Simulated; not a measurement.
Records of electronic-structure calculations.

### AlP (F-43m):V_Al (0), core-level shifts

The cell holds 63 atoms: 31 Al and 32 P. Its edges and angles: a = 11.014 Å, b = 11.014 Å, c = 11.014 Å, α = 90.0°, β = 90.0°, γ = 90.0°. It derives from AlP (space group F-43m). Nearest the centre at fractional (0.500, 0.500, 0.500): P8 at 2.44 Å, P53 at 2.44 Å, P46 at 2.44 Å, P31 at 2.45 Å, Al34 at 3.88 Å, Al19 at 3.88 Å, Al12 at 3.88 Å, Al51 at 3.88 Å.

* method: plane-wave PAW DFT, PBE; core-level binding energies by total-energy differences with a full core hole, atom by atom
* program: unnamed code
* settings: cutoff 420 eV, 1×1×1 k-mesh, smearing width 0.01 eV, host energy dense -647.222 eV/atom, host miss at planned k 0.0498631 eV/atom, planned k 1x1x1 Gamma-centred, labelled P_a: 62, Al_b: 0, P_c: 7, Al_d: 33, P_e: 37, Al_f: 48, P_g: 6, PAW set soft 2, cell from the host's, relaxed in a run of its own
* cost: 1 run, 2.4 min in all on 4 threads of Arm Neoverse V2, shared host (the runs of this entry)
* notes: In doubt: the core-hole state may not be the lowest, which bears on core levels. The run is spin-polarised, with a total moment of 3.00 μB a cell (absolute 3.22). One k-point samples the zone, so gaps and level spacings can miss the band edges. What this leaves open: sampling at the zone centre alone can move energies of charged and open-shell states by tenths of an eV or more in cells of this size; PBE makes the gap too small and tends to spread out bound carriers.
* shift of P 2p on P8, 2.4 Å from the centre: -0.64 eV
* shift of Al 2p on Al34, 3.9 Å from the centre: -0.11 eV
* shift of P 2p on P38, 4.6 Å from the centre: -0.03 eV
* shift of P 2p on P7, 6.0 Å from the centre: -0.03 eV

The largest shift is -0.64 eV, on P8: a lower binding energy, as for an atom that has gained charge or whose hole is screened by the defect's electrons. Total-energy differences hold the final-state screening. The far atom is only some ångströms off, so it stands for the bulk roughly; holes see their images.

[Hosts, paths, dates, database ids (printed as entryN), source tags and the programs' standing remarks are cut or masked in the printed files.]
